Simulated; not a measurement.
## Random alloy of the diamond Si-C (dilute carbon) line, x = 0.1094 (64 atoms): a reference run and its variants

The cell holds 64 atoms: 57 Si and 7 C. Cell: a = 10.520 Å, b = 10.520 Å, c = 10.520 Å, α = 90.0°, β = 90.0°, γ = 90.0°. It derives from Si (diamond Si-C (dilute carbon)) and C, repeated 2×2×2. Diamond Si-C (dilute carbon): 64 atoms, 7 of 64 Si sites given to C at random, cell and internal coordinates interpolated linearly between the end members (Vegard's rule); not relaxed, displaced by a Gaussian of 0.02 Å. Lattice constants are starting values near those of PBE.

Geometry: as built.

Reference run: Kohn-Sham DFT, PBE, PAW (set soft_2), plane waves, cutoff 420 eV, Γ point, fixed occupations.

| Quantity | Value |
| --- | --- |
| r.m.s. force component | 1.09 eV/Å |
| pressure | 4.81 GPa |
| gap (highest filled to lowest empty level) | 0.189 eV |
| SCF cycles | 10 |
| time | 9.5 s on 4 threads of Arm Neoverse V1, shared host |

Variants, in no order:
A. k-mesh 2×2×2
B. norm-conserving potentials (1116 eV)
C. charge -1 (smearing 0.025 eV, spin polarised)

In doubt: the hybrid run may have settled on a false gap or state (in some of the runs), so the values of those runs are not to be relied on.

**Question.** Rank the variants by how far their forces lie from the reference's, least first.

B, A, C.

| variant | Δ force, r.m.s. (meV/Å) | share of r.m.s. force (%) |
| --- | --- | --- |
| B. norm-conserving potentials (1116 eV) | 3.92 | 0.359 |
| A. k-mesh 2×2×2 | 29.5 | 2.71 |
| C. charge -1 (smearing 0.025 eV, spin polarised) | 71.0 | 6.51 |

[Hosts, paths, dates, database ids (printed as entryN), source tags and the programs' standing remarks are cut or masked in the printed files.]
